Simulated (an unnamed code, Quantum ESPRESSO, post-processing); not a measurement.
# honeycomb AlP, layer by layer, part 5 of 8

Aim: screening, gap and ionisation potential of honeycomb AlP against the number of layers.

Quantum ESPRESSO 7.5; plane-wave DFT, PBE, GBRV ultrasoft pseudopotentials; geometry by the unnamed code with PAW datasets.

So far. Step 7 (Bands along a path, 1 layer: no field): Along this path the valence top lies at K and the conduction bottom at Γ. Step 13 (Potential by pp.x, 2 layers): The slope in the vacuum is 0.100 eV/Å for an applied 0.10 V/Å, as it should be.

### 14. Band structure, 2 layers: no field

n2.f0.bands.in

```
&control
  prefix = 'n2.f0.bands'
  outdir = './out'
  pseudo_dir = './pseudo'
  calculation = 'bands'
  tefield = .true.
  dipfield = .true.
/
&system
  ibrav = 0
  nat = 4
  ntyp = 2
  ecutwfc = 40
  ecutrho = 200
  occupations = 'smearing'
  smearing = 'fd'
  degauss = 0.004
  edir = 3
  emaxpos = 0.97
  eopreg = 0.04
  eamp = 0.0
  nbnd = 12
/
&electrons
  conv_thr = 1e-07
  mixing_beta = 0.4
  electron_maxstep = 120
  mixing_mode = 'local-TF'
/
ATOMIC_SPECIES
  P   30.9738  p_pbe_v1.5.uspp.F.UPF
  Al  26.9815  al_pbe_v1.uspp.F.UPF
CELL_PARAMETERS angstrom
  3.89866999262454 -0.00000000000000 -0.00000000000000
  -1.94933499631227 3.37634725458494 -0.00000000000000
  -0.00000000000000 -0.00000000000000 20.90000000000000
ATOMIC_POSITIONS crystal
  P   0.666666666667 0.333333333333 0.423316811305
  Al  0.333333333333 0.666666666667 0.455850445356
  P   0.333333333333 0.666666666667 0.576682893210
  Al  0.666666666667 0.333333333333 0.544149850129
K_POINTS crystal_b
4
  0.0000000000 0.0000000000 0.0000000000 12
  0.5000000000 0.0000000000 0.0000000000 12
  0.3333333333 0.3333333333 0.0000000000 12
  0.0000000000 0.0000000000 0.0000000000 1
```

Command:

```bash
$ cp -r out/n2.f0.save out/n2.f0.bands.save
$ cp out/n2.f0.xml out/n2.f0.bands.xml
$ OMP_NUM_THREADS=1 mpirun -n 2 pw.x -nk 2 -in n2.f0.bands.in > n2.f0.bands.out
```

The program printed:

```text
[banner, memory and clock lines left out]
Program PWSCF v.7.5 starts

          URL

     Presently no symmetry can be used with electric field

     Atomic positions and unit cell read from directory:
     ./out/n2.f0.bands.save/

     G-vector sticks info

     bravais-lattice index     =            0
     lattice parameter (alat)  =       7.3674  a.u.
     unit-cell volume          =    1856.5492 (a.u.)^3
     number of atoms/cell      =            4
     number of atomic types    =            2
     number of electrons       =        16.00
     number of Kohn-Sham states=           12
     kinetic-energy cutoff     =      40.0000  Ry
     charge density cutoff     =     200.0000  Ry
     Exchange-correlation= SLA  PW   PBE  PBE
                           (   1   4   3   4   0   0   0)

     celldm(1)=   7.367419  celldm(2)=   0.000000  celldm(3)=   0.000000
     celldm(4)=   0.000000  celldm(5)=   0.000000  celldm(6)=   0.000000

     crystal axes: (cart. coord. in units of alat)
               a(1) = (   1.000000  -0.000000  -0.000000 )
               a(2) = (  -0.500000   0.866025  -0.000000 )
               a(3) = (  -0.000000  -0.000000   5.360803 )

     reciprocal axes: (cart. coord. in units 2 pi/alat)
               b(1) = (  1.000000  0.577350  0.000000 )
               b(2) = (  0.000000  1.154701  0.000000 )
               b(3) = (  0.000000  0.000000  0.186539 )

     PseudoPot. # 1 for P  read from file:
     ./pseudo/p_pbe_v1.5.uspp.F.UPF
     Pseudo is Ultrasoft + core correction, Zval =  5.0
     Generated by new atomic code, or converted to UPF format
     Using radial grid of  903 points,  6 beta functions with:
                l(1) =   0
                l(2) =   0
                l(3) =   1
                l(4) =   1
                l(5) =   2
                l(6) =   2
     Q(r) pseudized with  8 coefficients,  rinner =    1.300   1.300   1.300
                                                       1.300   1.300

     PseudoPot. # 2 for Al read from file:
     ./pseudo/al_pbe_v1.uspp.F.UPF
     Pseudo is Ultrasoft + core correction, Zval =  3.0
     Generated by new atomic code, or converted to UPF format
     Using radial grid of  893 points,  3 beta functions with:
                l(1) =   0
                l(2) =   1
                l(3) =   2
     Q(r) pseudized with  8 coefficients,  rinner =    0.900   0.900   0.900
                                                       0.900   0.900

     atomic species   valence    mass     pseudopotential
     P                 5.00    30.97380     P ( 1.00)
     Al                3.00    26.98150     Al( 1.00)

     No symmetry found

   Cartesian axes

     site n.     atom                  positions (alat units)
         1        P      tau(   1) = (   0.5000000   0.2886751   2.2693178  )
         2        Al     tau(   2) = (  -0.0000000   0.5773503   2.4437242  )
         3        P      tau(   3) = (  -0.0000000   0.5773503   3.0914831  )
         4        Al     tau(   4) = (   0.5000000   0.2886751   2.9170799  )

     number of k points=    37  Fermi-Dirac smearing, width (Ry)=  0.0040
                       cart. coord. in units 2pi/alat
        k(    1) = (   0.0000000   0.0000000   0.0000000), wk =   0.0540541
        k(    2) = (   0.0416667   0.0240563   0.0000000), wk =   0.0540541
        k(    3) = (   0.0833333   0.0481125   0.0000000), wk =   0.0540541
        k(    4) = (   0.1250000   0.0721688   0.0000000), wk =   0.0540541
        k(    5) = (   0.1666667   0.0962250   0.0000000), wk =   0.0540541
        k(    6) = (   0.2083333   0.1202813   0.0000000), wk =   0.0540541
        k(    7) = (   0.2500000   0.1443376   0.0000000), wk =   0.0540541
        k(    8) = (   0.2916667   0.1683938   0.0000000), wk =   0.0540541
        k(    9) = (   0.3333333   0.1924501   0.0000000), wk =   0.0540541
        k(   10) = (   0.3750000   0.2165064   0.0000000), wk =   0.0540541
        k(   11) = (   0.4166667   0.2405626   0.0000000), wk =   0.0540541
        k(   12) = (   0.4583333   0.2646189   0.0000000), wk =   0.0540541
        k(   13) = (   0.5000000   0.2886751   0.0000000), wk =   0.0540541
        k(   14) = (   0.4861111   0.3127314   0.0000000), wk =   0.0540541
        k(   15) = (   0.4722222   0.3367877   0.0000000), wk =   0.0540541
        k(   16) = (   0.4583333   0.3608439   0.0000000), wk =   0.0540541
        k(   17) = (   0.4444444   0.3849002   0.0000000), wk =   0.0540541
        k(   18) = (   0.4305556   0.4089564   0.0000000), wk =   0.0540541
        k(   19) = (   0.4166667   0.4330127   0.0000000), wk =   0.0540541
        k(   20) = (   0.4027778   0.4570690   0.0000000), wk =   0.0540541
        k(   21) = (   0.3888889   0.4811252   0.0000000), wk =   0.0540541
        k(   22) = (   0.3750000   0.5051815   0.0000000), wk =   0.0540541
        k(   23) = (   0.3611111   0.5292377   0.0000000), wk =   0.0540541
        k(   24) = (   0.3472222   0.5532940   0.0000000), wk =   0.0540541
        k(   25) = (   0.3333333   0.5773503   0.0000000), wk =   0.0540541
        k(   26) = (   0.3055556   0.5292377   0.0000000), wk =   0.0540541
        k(   27) = (   0.2777778   0.4811252   0.0000000), wk =   0.0540541
        k(   28) = (   0.2500000   0.4330127   0.0000000), wk =   0.0540541
        k(   29) = (   0.2222222   0.3849002   0.0000000), wk =   0.0540541
        k(   30) = (   0.1944444   0.3367877   0.0000000), wk =   0.0540541
        k(   31) = (   0.1666667   0.2886751   0.0000000), wk =   0.0540541
        k(   32) = (   0.1388889   0.2405626   0.0000000), wk =   0.0540541
        k(   33) = (   0.1111111   0.1924501   0.0000000), wk =   0.0540541
        k(   34) = (   0.0833333   0.1443376   0.0000000), wk =   0.0540541
        k(   35) = (   0.0555556   0.0962250   0.0000000), wk =   0.0540541
        k(   36) = (   0.0277778   0.0481125   0.0000000), wk =   0.0540541
        k(   37) = (   0.0000000   0.0000000   0.0000000), wk =   0.0540541

     Dense  grid:    88749 G-vectors     FFT dimensions: (  36,  36, 180)

     Smooth grid:    63537 G-vectors     FFT dimensions: (  30,  30, 160)

     The potential is recalculated from file :
     ./out/n2.f0.bands.save/charge-density

     negative rho (up, down):  3.351E-04 0.000E+00

     Adding external electric field

     Computed dipole along edir(3) :
        Dipole                0.0000 Ry au,          0.0001 Debye
        Dipole field          0.0000 Ry au,

        Potential amp.       -0.0000 Ry
        Total length         37.9155 bohr

     Starting wfcs are   16 randomized atomic wfcs

     Band Structure Calculation
     Davidson diagonalization with overlap

     ethr =  6.25E-10,  avg # of iterations = 70.9

     End of band structure calculation

          k = 0.0000 0.0000 0.0000 (  7981 PWs)   bands (ev):

   -14.2246 -12.6172  -6.6609  -3.7937  -3.7937  -3.2622  -2.7721  -2.7721
    -0.4217   0.8844   1.5089   1.5089

          k = 0.0417 0.0241 0.0000 (  8003 PWs)   bands (ev):

   -14.2074 -12.6039  -6.6473  -4.0007  -3.8266  -3.1802  -2.8891  -2.7876
    -0.3068   1.0008   1.4608   1.5698

          k = 0.0833 0.0481 0.0000 (  7981 PWs)   bands (ev):

   -14.1562 -12.5646  -6.6076  -4.4359  -3.9184  -3.2111  -3.0606  -2.8343
    -0.0346   1.2776   1.3686   1.7496

          k = 0.1250 0.0722 0.0000 (  7973 PWs)   bands (ev):

   -14.0717 -12.5010  -6.5452  -4.9567  -4.0521  -3.6265  -2.9886  -2.9102
     0.1883   1.3857   1.5274   2.0400

          k = 0.1667 0.0962 0.0000 (  7973 PWs)   bands (ev):

   -13.9551 -12.4159  -6.4685  -5.5058  -4.2088  -4.0859  -3.0091  -2.9374
     0.1642   1.4587   1.7220   2.2695

          k = 0.2083 0.1203 0.0000 (  7965 PWs)   bands (ev):

   -13.8085 -12.3140  -6.3989  -6.0466  -4.5310  -4.3723  -3.1217  -2.9092
    -0.0230   1.2795   1.9630   2.4749

          k = 0.2500 0.1443 0.0000 (  7949 PWs)   bands (ev):

   -13.6351 -12.2022  -6.5912  -6.3403  -4.9010  -4.5306  -3.2379  -2.9099
    -0.2550   1.0658   1.8708   2.5996

          k = 0.2917 0.1684 0.0000 (  7943 PWs)   bands (ev):

   -13.4394 -12.0906  -7.0571  -6.4241  -5.1145  -4.6749  -3.3489  -2.9484
    -0.4866   0.8870   1.6587   2.6912

          k = 0.3333 0.1925 0.0000 (  7943 PWs)   bands (ev):

   -13.2284 -11.9921  -7.4658  -6.6384  -5.1337  -4.7993  -3.4479  -3.0311
    -0.6995   0.7740   1.4495   2.6667

          k = 0.3750 0.2165 0.0000 (  7927 PWs)   bands (ev):

   -13.0132 -11.9219  -7.7918  -6.9178  -5.0239  -4.8995  -3.5295  -3.1559
    -0.8806   0.7362   1.2724   2.5264

          k = 0.4167 0.2406 0.0000 (  7915 PWs)   bands (ev):

   -12.8122 -11.8914  -8.0201  -7.1799  -4.9729  -4.8651  -3.5902  -3.3052
    -1.0181   0.7634   1.1321   2.3496

          k = 0.4583 0.2646 0.0000 (  7916 PWs)   bands (ev):

   -12.6568 -11.8961  -8.1480  -7.3669  -5.0176  -4.7215  -3.6275  -3.4396
    -1.1036   0.8315   1.0230   2.2075

          k = 0.5000 0.2887 0.0000 (  7928 PWs)   bands (ev):

   -12.5950 -11.9057  -8.1875  -7.4355  -5.0326  -4.6606  -3.6401  -3.4973
    -1.1325   0.8947   0.9526   2.1527

          k = 0.4861 0.3127 0.0000 (  7922 PWs)   bands (ev):

   -12.5905 -11.9050  -8.1818  -7.4338  -5.0759  -4.6570  -3.6704  -3.4934
    -1.0790   0.9019   1.0018   2.1536

          k = 0.4722 0.3368 0.0000 (  7904 PWs)   bands (ev):

   -12.5768 -11.9030  -8.1647  -7.4287  -5.1969  -4.6469  -3.7561  -3.4846
    -0.9252   0.9241   1.1445   2.1561

          k = 0.4583 0.3608 0.0000 (  7918 PWs)   bands (ev):

   -12.5543 -11.9003  -8.1364  -7.4212  -5.3744  -4.6325  -3.8827  -3.4771
    -0.6883   0.9627   1.3682   2.1605

          k = 0.4444 0.3849 0.0000 (  7902 PWs)   bands (ev):

   -12.5232 -11.8975  -8.0971  -7.4122  -5.5859  -4.6199  -4.0288  -3.4757
    -0.3911   1.0213   1.6538   2.1696

          k = 0.4306 0.4090 0.0000 (  7892 PWs)   bands (ev):

   -12.4840 -11.8960  -8.0474  -7.4036  -5.8126  -4.6245  -4.1636  -3.4830
    -0.0607   1.1086   1.9568   2.2115

          k = 0.4167 0.4330 0.0000 (  7898 PWs)   bands (ev):

   -12.4374 -11.8970  -7.9878  -7.3977  -6.0400  -4.6756  -4.2445  -3.5005
     0.2662   1.2440   2.0531   2.0872

          k = 0.4028 0.4571 0.0000 (  7878 PWs)   bands (ev):

   -12.3841 -11.9024  -7.9195  -7.3971  -6.2571  -4.7809  -4.2521  -3.5293
     0.5382   1.4588   1.8993   2.0903

          k = 0.3889 0.4811 0.0000 (  7894 PWs)   bands (ev):

   -12.3253 -11.9141  -7.8440  -7.4050  -6.4546  -4.9054  -4.2117  -3.5707
     0.7161   1.6898   1.8814   2.0665

          k = 0.3750 0.5052 0.0000 (  7892 PWs)   bands (ev):

   -12.2622 -11.9343  -7.7640  -7.4238  -6.6238  -5.0189  -4.1459  -3.6256
     0.8079   1.6768   2.0251   2.2486

          k = 0.3611 0.5292 0.0000 (  7900 PWs)   bands (ev):

   -12.1964 -11.9649  -7.6839  -7.4550  -6.7561  -5.1057  -4.0650  -3.6945
     0.8421   1.6767   1.9670   2.7097

          k = 0.3472 0.5533 0.0000 (  7890 PWs)   bands (ev):

   -12.1297 -12.0079  -7.6099  -7.4978  -6.8415  -5.1589  -3.9734  -3.7775
     0.8465   1.7230   1.8926   3.1879

          k = 0.3333 0.5774 0.0000 (  7866 PWs)   bands (ev):

   -12.0646 -12.0644  -7.5488  -7.5487  -6.8712  -5.1765  -3.8739  -3.8738
     0.8443   1.8042   1.8043   3.5236

          k = 0.3056 0.5292 0.0000 (  7898 PWs)   bands (ev):

   -12.2205 -11.9485  -7.6513  -7.4610  -6.7645  -5.1123  -4.1004  -3.6596
     0.8704   1.6005   2.0276   3.1140

          k = 0.2778 0.4811 0.0000 (  7893 PWs)   bands (ev):

   -12.4285 -11.8698  -7.7064  -7.3502  -6.5140  -4.9419  -4.3541  -3.4388
     0.9569   1.3954   2.2886   2.7002

          k = 0.2500 0.4330 0.0000 (  7915 PWs)   bands (ev):

   -12.6739 -11.8463  -7.6649  -7.1639  -6.2002  -4.6982  -4.6062  -3.2304
     1.0715   1.2319   2.4009   2.4349

          k = 0.2222 0.3849 0.0000 (  7937 PWs)   bands (ev):

   -12.9375 -11.8837  -7.5003  -6.9073  -5.8703  -4.8130  -4.4082  -3.0558
     1.1343   1.1467   2.0387   2.2888

          k = 0.1944 0.3368 0.0000 (  7953 PWs)   bands (ev):

   -13.2014 -11.9726  -7.2110  -6.6243  -5.5802  -4.8911  -4.0946  -2.9335
     1.0953   1.1588   1.6919   2.3910

          k = 0.1667 0.2887 0.0000 (  7957 PWs)   bands (ev):

   -13.4511 -12.0937  -6.8113  -6.4100  -5.3547  -4.7421  -3.7787  -2.8717
     1.0189   1.2103   1.4533   2.5595

          k = 0.1389 0.2406 0.0000 (  7969 PWs)   bands (ev):

   -13.6757 -12.2265  -6.3575  -6.3223  -5.0508  -4.4437  -3.4811  -2.8647
     0.9807   1.0234   1.5668   2.3657

          k = 0.1111 0.1925 0.0000 (  7975 PWs)   bands (ev):

   -13.8676 -12.3541  -6.4191  -5.7673  -4.6438  -4.1017  -3.2218  -2.8976
     0.7540   1.0153   1.8094   2.0845

          k = 0.0833 0.1443 0.0000 (  7969 PWs)   bands (ev):

   -14.0214 -12.4638  -6.5104  -5.1735  -4.2535  -3.7216  -3.0219  -2.9516
     0.4448   1.1268   1.7648   2.0489

          k = 0.0556 0.0962 0.0000 (  7957 PWs)   bands (ev):

   -14.1336 -12.5474  -6.5904  -4.5798  -3.9840  -3.2957  -3.0454  -2.8694
     0.0779   1.2885   1.3913   1.8660

          k = 0.0278 0.0481 0.0000 (  7995 PWs)   bands (ev):

   -14.2017 -12.5995  -6.6428  -4.0574  -3.8391  -3.1616  -2.9251  -2.7940
    -0.2709   1.0371   1.4436   1.5927

          k = 0.0000 0.0000 0.0000 (  7981 PWs)   bands (ev):

   -14.2246 -12.6172  -6.6609  -3.7937  -3.7937  -3.2622  -2.7721  -2.7721
    -0.4217   0.8844   1.5089   1.5089

     XML data file, pseudopotentials, collected wavefunctions

```

Read from the output:

| Property | Result |
| --- | --- |
| dipole along the normal | 2.08e-5 e·Å |
| valence top, on the run's zero | -2.772 eV |
| conduction bottom, on the run's zero | -1.132 eV |

Band numbers count within the set of bands kept for display. Electronic bands along the path, in eV, zero at the highest filled level of the SCF mesh; v1 is the highest filled band, c1 the lowest empty one:

| point | v4 | v3 | v2 | v1 | c1 | c2 | c3 | c4 |
| --- | --- | --- | --- | --- | --- | --- | --- | --- |
| Γ | -1.02 | -0.49 | 0.00 | 0.00 | 2.35 | 3.66 | 4.28 | 4.28 |
| halfway | -2.13 | -1.76 | -0.47 | -0.14 | 2.52 | 3.84 | 4.64 | 5.37 |
| M | -2.26 | -1.89 | -0.87 | -0.73 | 1.64 | 3.67 | 3.72 | 4.92 |
| halfway | -3.27 | -1.90 | -1.47 | -0.73 | 3.04 | 4.02 | 4.83 | 4.86 |
| K | -4.10 | -2.40 | -1.10 | -1.10 | 3.62 | 4.58 | 4.58 | 6.30 |
| halfway | -2.58 | -1.97 | -1.01 | -0.10 | 3.79 | 3.98 | 4.23 | 5.33 |
| Γ | -1.02 | -0.49 | 0.00 | 0.00 | 2.35 | 3.66 | 4.28 | 4.28 |

The electronic bands as a text plot (rows in eV, shown from -5.4 to 4.3 only):

```
    4.1 |+++++++++    +++++    ++ +++       ++++++++++    +++++++
    3.7 |+++      ++++++++++++++++   +++++++++++  ++++++++    +++
    3.3 |                           +                     ++
    2.9 |   ++++++                ++                        ++
    2.5 |+++      ++++           +                            +++
    2.1 |             +++       +
    1.7 |                +++++++
    1.3 |
    0.8 |
    0.4 |
    0.0 |******  ***                              ********  *****
   -0.4 |******************                   ****      *********
   -0.8 |    **     ********************  ****        **  **
   -1.2 |********              ***    ******      ****  **  *****
   -1.6 |   *  *****              ****      **  **    **  **
   -2.0 |         ********************      **********  **  **
   -2.4 |    **     ************      ******        ****  **
   -2.8 |      **               **                **
   -3.2 |        *                **            **      **
   -3.6 |    *********              **      ****    ********
   -4.0 |****     **  ***             ******    ******      *****
   -4.4 |           **   ****               ****  **
   -4.8 |             **     *********************
   -5.2 |               **************
         Γ                   M           K                      Γ
```

Along this path the valence top lies at Γ and the conduction bottom at M.

### 15. Polarisability from the dipole between 0 and 0.1 V/A, 2 layers

Numbers from this step:

* polarisability a cell: 5.621 Å³
* sheet polarisability 4πα/A: 5.366 Å

Change of the potential energy, second field less first against z:

z (Å), change of the potential energy, second field less first (eV) and a bar from the least value:
```
        0     -0.388 ######
        1     -0.676 
        2     -0.576 ##
        3     -0.476 ####
        4     -0.376 #######
        5     -0.276 #########
        6     -0.177 ###########
        7     -0.084 #############
        8     -0.022 ##############
        9     -0.010 ###############
       10     -0.005 ###############
       11      0.006 ###############
       12      0.010 ###############
       13      0.026 ###############
       14      0.093 #################
       15      0.188 ###################
       16      0.287 #####################
       17      0.387 #######################
       18      0.487 ##########################
       19      0.587 ############################
       20      0.687 ##############################
```

(Continued in part 6 of 8.)

[Logs are printed without paths, hosts, clocks, repeated set-up lines and the standing remarks that a program may print on its own settings, such as how far it seeks lower states.]

[Hosts, paths, dates, database ids (printed as entryN), source tags and the programs' standing remarks are cut or masked in the printed files.]

[Maps of the electrostatic potential energy from the unnamed code leave out the sawtooth potential of an applied field or a dipole correction, so their vacuum need not be flat; planar profiles and work functions include it.]
